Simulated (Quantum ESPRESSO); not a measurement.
# MgCdS2 (invented, alpha-NaFeO2 type): band edges, effective masses and transport, part 5 of 6

How do electrons and holes move in MgCdS2 (invented, alpha-NaFeO2 type)? Find the band edges, their curvature and the transport coefficients against doping.

Quantum ESPRESSO 7.5; DFT PBEsol, scalar-relativistic, plane waves, GBRV ultrasoft pseudopotentials.

So far, gap on the ground-state mesh (eV): step 2 (a first look on a coarse mesh) 1.30; step 3 (relaxation) 1.46. The relaxed cell has a = 3.752, c = 18.342 Å (conventional setting).

## 7. Locating the extrema

An extremum need not lie on a mesh point. Small steps around each candidate give slope and curvature, and a Newton step moves towards the true extremum.

Contents of bands.in:

```
 &control
  verbosity = 'high'
    calculation='bands',
    prefix='x',
    outdir='./tmp',
    pseudo_dir='./pseudo',
 /
 &system
  nbnd = 27
    ibrav=0,
    nat=4,
    ntyp=3,
    ecutwfc=45.0,
    ecutrho=270.0,
    occupations='fixed',
 /
 &electrons
  diago_full_acc = .true.
  diago_thr_init = 1.0d-9
    conv_thr=1.0d-12,
    mixing_beta=0.7,
    electron_maxstep=100,
 /
ATOMIC_SPECIES
 Mg     24.3050  Mg.upf
 Cd    112.4140  Cd.upf
 S      32.0600  S.upf
CELL_PARAMETERS angstrom
     1.876186251    1.083216637    6.113877733
    -1.876186251    1.083216637    6.113877733
     0.000000000   -2.166433274    6.113877733
ATOMIC_POSITIONS crystal
 Mg     0.000000000   0.000000000   0.000000000
 Cd     0.500000000   0.500000000   0.500000000
 S      0.253775025   0.253775025   0.253775025
 S      0.746224975   0.746224975   0.746224975
K_POINTS crystal
 19
   0.000000000  0.166666667 -0.166666667 1
   0.024430912  0.142235755 -0.166666667 1
   0.014105194  0.180771860 -0.194877054 1
   0.079612356  0.246279023 -0.087054310 1
   0.027249142  0.159365281 -0.186614423 1
   0.007301385  0.139417525 -0.146718911 1
   0.073569701  0.205685840 -0.110372230 1
  -0.039019174  0.093096966 -0.222961104 1
   0.066268315  0.232934982 -0.130319986 1
  -0.046320559  0.120346108 -0.242908860 1
  -0.024430912  0.191097579 -0.166666667 1
  -0.014105194  0.152561473 -0.138456280 1
  -0.079612356  0.087054310 -0.246279023 1
  -0.027249141  0.173968052 -0.146718911 1
  -0.007301385  0.193915808 -0.186614423 1
  -0.073569700  0.127647493 -0.222961104 1
   0.039019174  0.240236367 -0.110372230 1
  -0.066268315  0.100398352 -0.203013348 1
   0.046320559  0.212987226 -0.090424474 1
```

On the command line:

```bash
$ OMP_NUM_THREADS=1 mpirun -n 4 pw.x -nk 4 -in bands.in > bands.out
```

What it wrote:

```text
[banner, memory and clock lines left out]
Program PWSCF v.7.5

     Atomic positions and unit cell read from directory:
     ./tmp/x.save/

     Message from routine setup:
     using ibrav=0 with symmetry is DISCOURAGED, use correct ibrav instead

     G-vector sticks info

     bravais-lattice index     =            0
     lattice parameter (alat)  =      12.2575  a.u.
     unit-cell volume          =     503.1018 (a.u.)^3
     number of atoms/cell      =            4
     number of atomic types    =            3
     number of electrons       =        34.00
     number of Kohn-Sham states=           27
     kinetic-energy cutoff     =      45.0000  Ry
     charge density cutoff     =     270.0000  Ry
     Exchange-correlation= SLA  PW   PSX  PSC
                           (   1   4  10   8   0   0   0)

     celldm(1)=  12.257454  celldm(2)=   0.000000  celldm(3)=   0.000000
     celldm(4)=   0.000000  celldm(5)=   0.000000  celldm(6)=   0.000000

     crystal axes: (cart. coord. in units of alat)
               a(1) = (   0.289251   0.166999   0.942574 )
               a(2) = (  -0.289251   0.166999   0.942574 )
               a(3) = (   0.000000  -0.333998   0.942574 )

     reciprocal axes: (cart. coord. in units 2 pi/alat)
               b(1) = (  1.728604  0.998010  0.353642 )
               b(2) = ( -1.728604  0.998010  0.353642 )
               b(3) = (  0.000000 -1.996020  0.353642 )

     PseudoPot. # 1 for Mg read from file:
     ./pseudo/Mg.upf
     Pseudo is Ultrasoft, Zval = 10.0
     Using radial grid of  821 points,  7 beta functions with:
                l(1) =   0
                l(2) =   0
                l(3) =   0
                l(4) =   1
                l(5) =   1
                l(6) =   2
                l(7) =   2
     Q(r) pseudized with  8 coefficients,  rinner =    1.200   1.200   1.200
                                                       1.200   1.200

     PseudoPot. # 2 for Cd read from file:
     ./pseudo/Cd.upf
     Pseudo is Ultrasoft + core correction, Zval = 12.0
     Using radial grid of  889 points,  6 beta functions with:
                l(1) =   0
                l(2) =   0
                l(3) =   1
                l(4) =   1
                l(5) =   2
                l(6) =   2
     Q(r) pseudized with  6 coefficients,  rinner =    1.000   1.000   1.000
                                                       1.000   1.000

     PseudoPot. # 3 for S  read from file:
     ./pseudo/S.upf
     Pseudo is Ultrasoft + core correction, Zval =  6.0
     Using radial grid of  907 points,  6 beta functions with:
                l(1) =   0
                l(2) =   0
                l(3) =   1
                l(4) =   1
                l(5) =   2
                l(6) =   2
     Q(r) pseudized with  8 coefficients,  rinner =    1.300   1.300   1.300
                                                       1.300   1.300

     atomic species   valence    mass     pseudopotential
     Mg               10.00    24.30500     Mg( 1.00)
     Cd               12.00   112.41400     Cd( 1.00)
     S                 6.00    32.06000     S ( 1.00)

     12 Sym. Ops., with inversion, found

   Cartesian axes

     site n.     atom                  positions (alat units)
         1        Mg     tau(   1) = (   0.0000000   0.0000000   0.0000000  )
         2        Cd     tau(   2) = (   0.0000000   0.0000000   1.4138607  )
         3        S      tau(   3) = (   0.0000000  -0.0000000   0.7176050  )
         4        S      tau(   4) = (  -0.0000000  -0.0000000   2.1101163  )

   Crystallographic axes

     site n.     atom                  positions (cryst. coord.)
         1        Mg     tau(   1) = (  0.0000000  0.0000000  0.0000000  )
         2        Cd     tau(   2) = (  0.5000000  0.5000000  0.5000000  )
         3        S      tau(   3) = (  0.2537750  0.2537750  0.2537750  )
         4        S      tau(   4) = (  0.7462250  0.7462250  0.7462250  )

     number of k points=    19
                       cart. coord. in units 2pi/alat
        k(    1) = (  -0.2881006   0.4990049  -0.0000000), wk =   0.1052632
        k(    2) = (  -0.2036379   0.4990049  -0.0000000), wk =   0.1052632
        k(    3) = (  -0.2881006   0.5834677  -0.0000000), wk =   0.1052632
        k(    4) = (  -0.2881006   0.4990049   0.0844627), wk =   0.1052632
        k(    5) = (  -0.2283765   0.5587291  -0.0000000), wk =   0.1052632
        k(    6) = (  -0.2283765   0.4392808  -0.0000000), wk =   0.1052632
        [...]

                       cryst. coord.
        k(    1) = (   0.0000000   0.1666667  -0.1666667), wk =   0.1052632
        k(    2) = (   0.0244309   0.1422358  -0.1666667), wk =   0.1052632
        k(    3) = (   0.0141052   0.1807719  -0.1948771), wk =   0.1052632
        k(    4) = (   0.0796124   0.2462790  -0.0870543), wk =   0.1052632
        k(    5) = (   0.0272491   0.1593653  -0.1866144), wk =   0.1052632
        k(    6) = (   0.0073014   0.1394175  -0.1467189), wk =   0.1052632
        [...]

     Dense  grid:    37681 G-vectors     FFT dimensions: (  72,  72,  72)

     Smooth grid:    20449 G-vectors     FFT dimensions: (  54,  54,  54)

     Dynamical RAM for                 wfc:       1.06 MB

     Dynamical RAM for     wfc (w. buffer):       1.06 MB

     Dynamical RAM for           str. fact:       1.72 MB

     Dynamical RAM for           local pot:       0.00 MB

     Dynamical RAM for          nlocal pot:       2.86 MB

     Dynamical RAM for                qrad:       5.28 MB

     Dynamical RAM for          rho,v,vnew:      10.27 MB

     Dynamical RAM for           G-vectors:       2.31 MB

     Dynamical RAM for          h,s,v(r/c):       0.13 MB

     Dynamical RAM for          <psi|beta>:       0.03 MB

     Dynamical RAM for                 psi:       2.11 MB

     Dynamical RAM for                hpsi:       2.11 MB

     Dynamical RAM for                spsi:       2.11 MB

     Dynamical RAM for      wfcinit/wfcrot:       2.13 MB

     Dynamical RAM for           addusdens:      30.18 MB

     The potential is recalculated from file :
     ./tmp/x.save/charge-density

     negative rho (up, down):  2.171E-02 0.000E+00
     Starting wfcs are   22 randomized atomic wfcs +    5 random wfcs

     Band Structure Calculation
     Davidson diagonalization with overlap

     Computing kpt #:     1  of     5 on this pool

     Computing kpt #:     2  of     5 on this pool

     Computing kpt #:     3  of     5 on this pool

     Computing kpt #:     4  of     5 on this pool

     Computing kpt #:     5  of     5 on this pool

     ethr =  1.00E-09,  avg # of iterations = 59.6

     End of band structure calculation

          k =-0.2881 0.4990-0.0000 (  2573 PWs)   bands (ev):

   -67.0855 -34.0481 -34.0428 -34.0414  -4.7856  -4.0180  -0.1585  -0.0695
     0.0066   0.1613   0.1805   3.2086   4.4781   4.6391   5.8383   6.1090
     7.4331  11.3999  12.6757  13.4983  14.5479  14.5590  14.9570  15.6952
    15.8931  16.9233  19.2764

          k =-0.2036 0.4990-0.0000 (  2565 PWs)   bands (ev):

   -67.0855 -34.0481 -34.0427 -34.0412  -4.8549  -4.0252  -0.1552  -0.0845
     0.0037   0.1431   0.1670   3.1162   4.6090   4.7531   6.0357   6.3012
     7.4002  11.2959  12.4479  13.5138  14.5660  14.6887  15.1540  15.7171
    15.9875  16.8744  19.0531

          k =-0.2881 0.5835-0.0000 (  2563 PWs)   bands (ev):

   -67.0855 -34.0480 -34.0432 -34.0416  -4.6448  -4.0061  -0.1595  -0.0685
     0.0281   0.1842   0.2239   3.3915   4.2095   4.3682   5.5600   5.8915
     7.4101  11.3604  12.7852  13.7683  14.2897  14.6181  14.8317  15.4665
    15.8999  17.1785  19.5672

          k =-0.2881 0.4990 0.0845 (  2572 PWs)   bands (ev):

   -67.0855 -34.0481 -34.0428 -34.0414  -4.7753  -4.0304  -0.1581  -0.0717
     0.0073   0.1604   0.1731   3.2228   4.4516   4.6752   5.8368   6.1680
     7.3711  11.3712  12.6926  13.5358  14.2509  14.5442  15.1697  15.4759
    16.1630  16.9709  19.2783

     [... levels at further points cut ...]
          k =-0.2881 0.4393 0.0597 (  2570 PWs)   bands (ev):

   -67.0855 -34.0481 -34.0426 -34.0412  -4.8746  -4.0337  -0.1592  -0.0807
    -0.0056   0.1406   0.1544   3.1018   4.6860   4.8465   6.0729   6.2729
     7.3706  11.3791  12.6074  13.3014  14.5206  14.5386  15.3232  15.7444
    15.9698  16.7760  19.0979

     XML data file, pseudopotentials, collected wavefunctions
```

Run time: 20 s. Hardware: 4 MPI ranks of Arm Neoverse V1, shared host; peak memory 0.11 GiB; 80 s of CPU time.

[end of part 5 of 6]

[Launcher and loader lines and one remark on files are left out of these logs.]

[Logs are printed without paths, hosts, clocks, repeated set-up lines and the standing remarks that a program may print on its own settings, such as how far it seeks lower states.]

[Hosts, paths, dates, database ids (printed as entryN), source tags and the programs' standing remarks are cut or masked in the printed files.]
